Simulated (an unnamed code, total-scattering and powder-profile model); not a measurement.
# One structure, several PDFs: MgPbO2

Space group P3m1 (no. 156), a = 3.4278 Å, c = 6.3268 Å.

```
site  atom    x    y       z
  1a    Pb    0    0  0.0094
  1c    Mg  2/3  1/3  0.5057
  1a     O    0    0  0.4368
  1c     O  2/3  1/3  0.8265
```

A made-up structure: cell and coordinates come from a PBEsol relaxation of a made-up starting structure.

Simulated PDF in the usual small-box form: Gaussian pair peaks weighted by bi bj/⟨b⟩² (atomic numbers for X-rays), the baseline −4πρ₀r, resolution damping and a Fourier cut at Qmax. Base settings: neutron weights, Uiso Pb 0.0048, Mg 0.011, O 0.0094 Å², Qmax 40 Å⁻¹, Qdamp 0.02 Å⁻¹, Qbroad 0 Å⁻¹, δ₂ 2.5 Å², r up to 12.0 Å.

Maxima of clear prominence from the shortest distance on (24 at most), r in Å (G in Å⁻²): 2.03 (1.6), 2.29 (2.0), 2.70 (-1.1), 3.43 (4.8), 4.34 (1.0), 5.03 (1.1), 5.40 (0.7), 6.00 (1.5), 7.21 (6.6), 7.80 (0.8), 8.68 (2.8), 9.14 (4.3), 10.34 (0.8), 11.03 (6.5).

Change: Qmax to 16.

Maxima: 2.20 (1.6), 3.45 (3.9), 4.31 (1.0), 5.06 (0.8), 5.44 (0.6), 6.01 (1.7), 7.22 (6.0), 7.80 (0.9), 8.66 (2.5), 9.20 (4.6), 10.35 (0.7), 11.01 (6.3). Against the base, the maximum nearest 2.03 Å goes from 1.6 to 1.6 Å⁻² (shells may merge or split there), the r.m.s. of G beyond 8.4 Å goes from 2.60 to 2.59, the largest change of G is +0.9 Å⁻², at 2.1 Å and the ripple well below the shortest distance goes from 0.00 to 0.09. Qmax sets the resolution: a lower cut widens all peaks alike and adds ripples of period 2π/Qmax.

Change: the radiation to x-rays.

Maxima: 2.29 (0.8), 3.43 (15.8), 5.03 (0.3), 5.95 (6.7), 6.86 (4.1), 7.20 (12.9), 7.79 (-0.9), 8.67 (8.8), 9.09 (9.1), 9.31 (8.6), 10.30 (1.1), 11.05 (15.6). Against the base, the maximum at 2.03 Å is no longer clear, the r.m.s. of G beyond 8.4 Å goes from 2.60 to 5.35 and the largest change of G is +10.6 Å⁻², at 3.5 Å. Distances stay, weights change with bi bj.

Change: Qdamp to 0.12.

Maxima: 2.03 (1.6), 2.29 (2.0), 2.70 (-1.1), 3.43 (4.4), 4.34 (0.9), 5.03 (0.9), 5.40 (0.6), 6.00 (1.2), 7.21 (4.6), 7.80 (0.5), 8.68 (1.7), 9.13 (2.4), 10.34 (0.4), 11.03 (2.8). Against the base, the maximum nearest 2.03 Å goes from 1.6 to 1.6 Å⁻² (shells may merge or split there), the r.m.s. of G beyond 8.4 Å goes from 2.60 to 1.24 and the largest change of G is -3.7 Å⁻², at 11.1 Å. Qdamp scales G by exp(−(Qdamp r)²/2), so it lowers the near peaks least.

Change: δ₂ to 0.

Maxima: 2.25 (1.4), 3.43 (4.2), 4.33 (0.9), 5.04 (0.9), 5.40 (0.6), 6.01 (1.5), 7.21 (6.5), 7.80 (0.7), 8.68 (2.8), 9.14 (4.2), 10.34 (0.8), 11.03 (6.5). Against the base, the maximum at 2.03 Å is no longer clear, the r.m.s. of G beyond 8.4 Å goes from 2.60 to 2.58 and the largest change of G is -0.9 Å⁻², at 2.0 Å. δ₂ narrows mostly the nearest peaks, as correlated motion does.

**Question.** One more setting was changed from the base, and the maxima became 2.20 (1.2), 3.50 (2.6), 5.25 (1.3), 6.12 (1.9), 7.14 (3.6), 9.19 (3.3), 11.05 (3.7). Which, and how?

Against the base, the maximum nearest 2.03 Å goes from 1.6 to 1.2 Å⁻² (shells may merge or split there), the r.m.s. of G beyond 8.4 Å goes from 2.60 to 2.29, the largest change of G is -3.1 Å⁻², at 7.2 Å and the ripple well below the shortest distance goes from 0.00 to 0.05. The change: Qmax to 8. Qmax sets the resolution: a lower cut widens all peaks alike and adds ripples of period 2π/Qmax.

Measured cost of a run of the study that this comes from (unnamed code, cell relaxation, PBEsol, MgPbO2, 4 atoms, k-mesh 8×8×5, cutoff 420 eV): 13 s on 4 threads of Arm Neoverse V2, shared host.

[Logs are printed without paths, hosts, clocks, repeated set-up lines and the standing remarks that a program may print on its own settings, such as how far it seeks lower states.]

[A formula made up here can match a known compound.]
